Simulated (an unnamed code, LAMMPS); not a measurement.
# Liquid aqueous FeCl2 at 298 K (168 atoms): cost and accuracy of settings, part 3 of 3

One fixed geometry of liquid aqueous FeCl2 at 298 K (168 atoms) is solved on a ladder of settings. A setting counts as converged where the r.m.s. difference of forces stays under 1 % of the r.m.s. force.

unnamed code; Kohn-Sham DFT, PBE, PAW (set soft_2), plane waves.

The cell: 55 O, 110 H, 1 Fe and 2 Cl. The network of contacts between molecules at the start is that of the classical potential that made the cell. The functional has no dispersion term. The density was typed from a rule of thumb and may lie off the real one at this temperature. Without a Hubbard term or exact exchange, open shells on Fe are likely too delocalised.

So far. Step 7 (Functional BLYP): Forces differ from the reference by 46 meV/Å r.m.s., 8.8 % of their size; the pressure by +0.69 GPa and the gap by +0.021 eV. Step 8 (Own harder PAW set (930 eV)): Forces differ from the reference by 15 meV/Å r.m.s., 2.8 % of their size; the pressure by -0.064 GPa and the gap by +0.0096 eV. It took 6.5 min and 62 cycles; the reference's time can't be set against it, since the two runs asked for unlike analyses.

## Step 9: Cost against change

Each row is set against the plane-wave reference (Kohn-Sham DFT, PBE, PAW (set soft_2), plane waves; r.m.s. force component 0.531 eV/Å). Energies are set beside the reference only for runs with its functional, potentials and electron count. The program adds a Pulay correction for the finite basis to its stress, so pressure follows the cutoff otherwise than in a code without one. Times are for 8 threads of Arm Neoverse V2, shared host. The reference's time includes grids, which some other runs skip.

```
                        run  Δ force, r.m.s. (meV/Å)  share of r.m.s. force (%)  Δ energy (meV/atom)  Δ pressure (GPa)  Δ gap (eV)  cycles     time  host memory (GiB)  moment (μB)
                  reference                        -                          -                    -                 -           -      53  3.4 min                4.3          4.0
              accuracy high                    0.007                     0.0014                    0                 0           0      59    4 min                4.5          4.0
              cutoff 600 eV                     8.56                       1.61                -4.66           -0.0587      6.0e-4      58  5.8 min                6.8          4.0
              cutoff 200 eV                      564                        106                 2270             -2.85       0.119      29     22 s                1.7          4.0
            functional BLYP                     46.5                       8.75                    -             0.686      0.0213      63     92 s                3.7          4.0
own harder PAW set (930 eV)                     15.1                       2.84                    -           -0.0639      0.0096      62  6.5 min                 12          4.0
```

## Step 10: The reference in detail

With the settings judged, the reference run is read for its physics.

Neighbours are counted within 1.21 Å (H-O), 2.52 Å (O-Fe).

Length of the force by element and coordination:

| element | coordination | atoms | mean length of the force (eV/Å) | spread | least | most |
| --- | --- | --- | --- | --- | --- | --- |
| Cl | all | 2 | 0.379 | 0.0792 | 0.300 | 0.458 |
| Fe | all | 1 | 1.20 | 0 | 1.20 | 1.20 |
| H | all | 110 | 0.907 | 0.263 | 0.317 | 1.56 |
| O | all | 55 | 0.768 | 0.420 | 0.0829 | 2.37 |
| O | 2 | 49 | 0.691 | 0.339 | 0.0829 | 1.46 |
| O | 3 | 6 | 1.40 | 0.471 | 1.01 | 2.37 |

Löwdin charges by element and coordination (they lack the spilled electrons, 0.029 e an atom on average):

```csv
element,coordination,atoms,mean charge (e),spread,least,most
Cl,all,2,-0.518,0.0113,-0.529,-0.507
Fe,all,1,1.26,0,1.26,1.26
H,all,110,0.387,0.0116,0.355,0.425
O,all,55,-0.69,0.024,-0.743,-0.639
O,2,49,-0.689,0.0248,-0.743,-0.639
O,3,6,-0.701,0.0123,-0.717,-0.683
```

Magnetic moments by element and coordination:

```csv
element,coordination,atoms,mean moment (μB),spread,least,most
Cl,all,2,6.0e-4,5.0e-4,1.0e-4,0.0011
Fe,all,1,3.31,0,3.31,3.31
H,all,110,2.0e-4,7.0e-4,0,0.0052
O,all,55,0.0022,0.0059,0,0.0229
O,2,49,1.0e-4,2.0e-4,0,0.0011
O,3,6,0.0189,0.0027,0.0141,0.0229
```

States in the cell by windows of 1 eV, zero at the Fermi level; the larger projections on atomic orbitals stand beside the total:

```csv
from (eV),to (eV),total up,total down,O p,H s,O s
-10,-9,5.2,5.2,7.4,2.5,0.1
-9,-8,11.6,10.9,17.2,2.3,2.1
-8,-7,20.3,20.7,32.5,3.3,3.8
-7,-6,20.6,20.1,34.4,1.8,2.9
-6,-5,36.4,36.6,62.1,0.6,0.7
-5,-4,24.2,24.8,47.2,0.2,0.1
-4,-3,3.7,1.9,4.2,0.0,0.0
-3,-2,0.8,0.0,0.1,0.0,0.0
-2,-1,2.3,0.0,0.4,0.0,0.1
-1,0,0.3,1.2,0.0,0.3,0.1
0,1,0.7,2.8,0.1,1.0,0.3
1,2,5.9,6.9,1.1,7.0,2.0
2,3,10.8,11.6,2.0,11.5,2.8
3,4,10.4,10.4,1.8,9.8,2.2
4,5,17.7,17.8,3.1,13.5,2.3
```

Between -26 and -10 eV lie 216 more states.

The levels nearest the highest filled one (over half full), pooled over k-points and spins:

```csv
level less the highest filled one (eV),occupation
-3.28,1
-2.96,1
-1.91,1
-1.67,1
-1.35,1
0,0.989
0.170,0.006
0.174,0.005
0.408,0
0.688,0
1.27,0
1.33,0
```

Spin density in the ab plane at fractional z = 0.321, with atoms of O and H and Fe within 0.2 Å of it.

Values in e/Å³, 13 rows by 16 columns, each cell a mean:
```
0.0 0.0 0.0 0.0 0.0 0.0 0.0 0.0 0.0 0.0 0.0 0.0 0.0 0.0 0.0 0.0
0.0 0.0 0.0 0.0 0.0 0.0 0.0 0.0 0.0 0.0 0.0 0.0 0.0 0.0 0.0 0.0
0.0 0.0 0.0 0.0 0.0 0.0 0.0 0.1 0.0 0.0 0.0 0.0 0.0 0.0 0.0 0.0
0.0 0.0 0.0 0.0 0.0 0.0 1.2 3.8 0.3 0.0 0.0 0.0 0.0 0.0 0.0 0.0
0.0 0.0 0.0 0.0 0.0 0.0 0.3 0.9 0.1 0.0 0.0 0.0 0.0 0.0 0.0 0.0
0.0 0.0 0.0 0.0 0.0 0.0 0.0 0.0 0.0 0.0 0.0 0.0 0.0 0.0 0.0 0.0
0.0 0.0 0.0 0.0 0.0 0.0 0.0 0.0 0.0 0.0 0.0 0.0 0.0 0.0 0.0 0.0
0.0 0.0 0.0 0.0 0.0 0.0 0.0 0.0 0.0 0.0 0.0 0.0 0.0 0.0 0.0 0.0
0.0 0.0 0.0 0.0 0.0 0.0 0.0 0.0 0.0 0.0 0.0 0.0 0.0 0.0 0.0 0.0
0.0 0.0 0.0 0.0 0.0 0.0 0.0 0.0 0.0 0.0 0.0 0.0 0.0 0.0 0.0 0.0
0.0 0.0 0.0 0.0 0.0 0.0 0.0 0.0 0.0 0.0 0.0 0.0 0.0 0.0 0.0 0.0
0.0 0.0 0.0 0.0 0.0 0.0 0.0 0.0 0.0 0.0 0.0 0.0 0.0 0.0 0.0 0.0
0.0 0.0 0.0 0.0 0.0 0.0 0.0 0.0 0.0 0.0 0.0 0.0 0.0 0.0 0.0 0.0
```
Columns run along a (11.9 Å), rows up along b (11.9 Å). Atoms in or near the plane, at fractional coordinates: O at (0.60, 0.77), O at (0.53, 0.20), H at (0.88, 0.63), H at (0.22, 0.69), H at (0.35, 0.36), H at (0.40, 0.93), O at (0.95, 0.92), H at (0.03, 0.32), H at (0.04, 0.18), Fe at (0.45, 0.71).

Valence density in the ab plane at fractional z = 0.321, with atoms of O and H and Fe within 0.2 Å of it. It is the smooth field of the valence electrons, not physical close to the nuclei.

Values in e/Å³, 13 rows by 16 columns, each cell a mean:
```
 1  0  0  0  0  0  1  0  0  0  0  0  0  0  1  4
 0  0  0  0  0  0  2  0  0  0  0  0  0  0  1  2
 0  0  0  0  0  0  1  1  0  4  2  0  0  0  0  0
 0  0  0  0  1  1  4 15  1  2  1  0  0  0  0  0
 0  0  0  1  4  2  1  4  0  0  0  0  0  0  1  0
 0  0  0  0  0  0  0  1  1  0  0  0  0  0  1  1
 0  0  0  0  0  0  0  0  0  0  0  0  0  0  0  0
 0  0  0  0  0  0  0  0  0  0  0  0  0  0  0  0
 1  0  0  0  0  0  0  0  0  0  0  0  0  0  0  0
 1  1  0  0  0  0  0  0  1  1  0  0  0  0  0  0
 1  1  0  0  0  0  0  1  5  2  0  0  0  0  0  0
 0  0  0  0  2  1  0  0  0  0  0  0  0  0  0  0
 0  0  0  0  0  0  0  0  0  0  0  0  0  0  0  0
```
Columns run along a (11.9 Å), rows up along b (11.9 Å). Atoms in or near the plane, at fractional coordinates: O at (0.60, 0.77), O at (0.53, 0.20), H at (0.88, 0.63), H at (0.22, 0.69), H at (0.35, 0.36), H at (0.40, 0.93), O at (0.95, 0.92), H at (0.03, 0.32), H at (0.04, 0.18), Fe at (0.45, 0.71).

Mean Löwdin charges: Cl -0.52, Fe +1.26, H +0.39, O -0.69 e (they miss 1.0 % of the electrons, so they add up to more than the cell's charge). The cell holds a total moment of 4.01 μB.

## Step 11: Local order

These statistics describe the geometry on which the runs were made.

Density 1.10 g/cm³, 9.997 Å³ an atom.

Pair distribution functions g(r), in bins of 0.2 Å:

```csv
r (Å),total,H-H,H-O,H-Cl,H-Fe,O-O,O-Cl
0.90,2.94,0.00,6.85,0.00,0.00,0.00,0.00
1.10,2.30,0.00,5.35,0.00,0.00,0.00,0.00
1.30,0.00,0.00,0.00,0.00,0.00,0.00,0.00
1.50,0.04,0.00,0.09,0.00,0.00,0.00,0.00
1.70,1.50,2.30,1.19,0.00,0.00,0.00,0.00
1.90,0.63,0.39,1.05,0.00,0.00,0.00,0.00
2.10,0.65,0.82,0.39,4.66,0.00,0.00,0.00
2.30,0.59,1.15,0.17,1.69,0.00,0.00,0.00
2.50,0.62,1.12,0.16,1.49,1.03,0.41,0.00
2.70,0.96,1.07,0.48,0.42,6.64,2.21,0.00
2.90,0.94,0.70,0.88,0.00,2.23,2.33,0.00
3.10,0.99,0.69,1.27,0.00,0.00,1.10,4.44
3.30,1.17,1.00,1.48,0.83,0.00,0.76,1.74
3.50,1.25,0.94,1.59,2.30,0.00,1.02,2.03
3.70,1.10,1.23,1.08,0.23,0.00,0.97,0.00
3.90,1.11,1.23,1.08,1.37,0.00,0.99,0.00
4.10,0.93,1.02,0.84,0.91,0.37,0.91,0.72
4.30,1.02,1.07,0.93,0.66,1.31,1.22,0.32
4.50,1.04,1.10,0.95,1.36,1.50,1.04,1.78
4.70,0.97,0.99,0.94,0.97,1.12,1.01,1.36
4.90,0.96,0.91,1.03,1.39,2.54,0.70,1.01
5.10,0.98,0.93,1.00,0.81,1.64,1.07,1.16
5.30,0.98,0.94,1.01,1.09,0.88,0.97,1.06
5.50,0.95,1.03,0.87,0.50,1.02,0.92,0.99
5.70,0.96,0.90,1.03,0.93,0.75,0.98,1.31
```

Bonds by pair of elements; cutoffs follow the first minimum of g(r), held within bounds set by covalent radii, and pairs that aren't listed don't count as bonded:

```
pair A-B  cutoff (Å)  bonds  mean length (Å)  spread (Å)  shortest (Å)  B about A  A about B
     H-O        1.21    110                1           0             1          1          2
    O-Fe        2.52      6             2.04       0.046          1.99      0.109          6
```

How many atoms have how many bonded neighbours:

```
element  mean  0    1   2  3  6
     Cl     0  2    0   0  0  0
     Fe     6  0    0   0  0  1
      H     1  0  110   0  0  0
      O  2.11  0    0  49  6  0
```

Bond angles (no mean is given where the spread exceeds 20°):

```
 angle  count  mean (°)  spread (°)
 H-O-H     55       110           0
O-Fe-O     15         -           -
Fe-O-H     12       124        10.8
```

Hydrogen bonds between water molecules (O–O under 3.5 Å, H–O···O angle under 30°):

| hydrogen bonds to other water | molecules |
| --- | --- |
| 0 | 0 |
| 1 | 1 |
| 2 | 10 |
| 3 | 21 |
| 4 | 21 |
| 5 | 2 |

First shells of the ions:

```
ion  count           shell  mean number
 Cl      2  H within 2.9 A            7
```

Bond length by coordination (bonds to H left out):

| element | coordination | atoms | mean bond length (Å) |
| --- | --- | --- | --- |
| O | 3 | 6 | 2.04 |

By these cutoffs all Fe atoms have 6, all H atoms have 1 and 89 % of O atoms have 2 bonded neighbours. The 55 water molecules hold 3.24 hydrogen bonds each to other water on average, with a mean O–O distance of 2.84 Å. Ion shells in this frame: Cl 7.0 (H within 2.9 Å).

The surroundings of O76, picked at random, nearest first, numbered as they follow in the input and with coordinates relative to it.

```csv
atom,x,y,z,distance (Å),bonds,Löwdin charge (e),moment (μB),Fx,Fy,Fz (eV/Å)
O76,0.00,0.00,0.00,0.00,2,-0.68,0.00,-0.30,0.59,0.54
H77,0.63,0.72,0.28,1.00,1,0.38,0.00,-0.69,-0.37,-0.09
H78,-0.71,-0.11,0.70,1.00,1,0.40,0.00,0.97,0.10,-0.35
H104,0.53,-1.44,-0.49,1.61,1,0.39,0.00,-0.28,-0.24,0.33
H120,0.94,1.78,-1.59,2.56,1,0.39,0.00,-0.18,-0.02,-0.69
O103,0.55,-2.40,-0.76,2.58,2,-0.74,0.00,0.11,-0.99,-1.07
O139,1.84,2.10,-0.04,2.80,2,-0.67,0.00,-0.11,0.46,0.71
O97,-1.08,-0.46,2.65,2.90,2,-0.70,0.00,0.66,0.16,0.16
```

The column of bonds counts only the pairs H-O within 1.21 Å, O-Fe within 2.52 Å; other neighbours, such as metal atoms beside each other in a compound, aren't counted, and periodic images can show an atom twice.

## Step 12: Outcome

* free energy per atom: -235.8236 eV/atom
* pressure: -1.476 GPa
* r.m.s. force component: 0.5309 eV/Å
* gap (highest filled to lowest empty level): 0.1704 eV
* wall time of the 6 DFT runs: 22 min

Tightening the reference moves its forces by 1.6 % with a cutoff of 600 eV and 0.0014 % with the preset high at the same cutoff, so it isn't converged in the basis. No finished run tests a denser k-mesh on its own, so convergence there is open. Of the other numerical variants, cutoff 200 eV (106 %) lies over 1 %. Among the changes of functional, dispersion, potentials or spin set against this reference, functional BLYP moves the forces most, by 46 meV/Å r.m.s. (8.8 %).

The highest filled and lowest empty levels differ by 0.170 eV (at Γ alone); a semilocal functional tends to put such gaps too low. In a disordered cell it changes from sample to sample and from frame to frame. The cell holds a total moment of 4.01 μB. By these cutoffs all Fe atoms have 6, all H atoms have 1 and 89 % of O atoms have 2 bonded neighbours. The 55 water molecules hold 3.24 hydrogen bonds each to other water on average, with a mean O–O distance of 2.84 Å.

Caveats: In the spin-polarised runs the search for a state of lower energy was switched off. The force components of 0.53 eV/Å r.m.s. come partly from thermal motion and partly from the difference between the classical potential and DFT, above all in bond lengths inside molecules. The run was spin polarised, started with a moment on one atom, ending at 4.0 μB in the cell; that starting order needn't be the real material's, and it bears on forces, charges and levels. With open d shells in the cell, the gap can be one between d levels of these ions, not the gap of the host. The pressure of a single frame lacks the kinetic term.

Against the measurements quoted at the start:

```
             quantity  measured  this cell  difference  method of the measurement
nearest Fe–O distance   2.095 Å     2.04 Å      -2.5 %                      EXAFS
 number of O about Fe         5          6     +20.0 %                      EXAFS
```

The cell differs from the measured distances by up to 2.5 % and neighbour counts by up to 20.0 %. Distances of this cell are positions of the first main peak of g(r), or bond means where the peak is narrow; means over all bonds within a cutoff lie farther out for broad shells. The network comes from the model that made the cell; DFT did not move the atoms, so distances and counts test that model. Our coordination numbers hang on a cutoff, and experiments count neighbours in their own ways.

[Logs are printed without paths, hosts, clocks, repeated set-up lines and the standing remarks that a program may print on its own settings, such as how far it seeks lower states.]

[Hosts, paths, dates, database ids (printed as entryN), source tags and the programs' standing remarks are cut or masked in the printed files.]
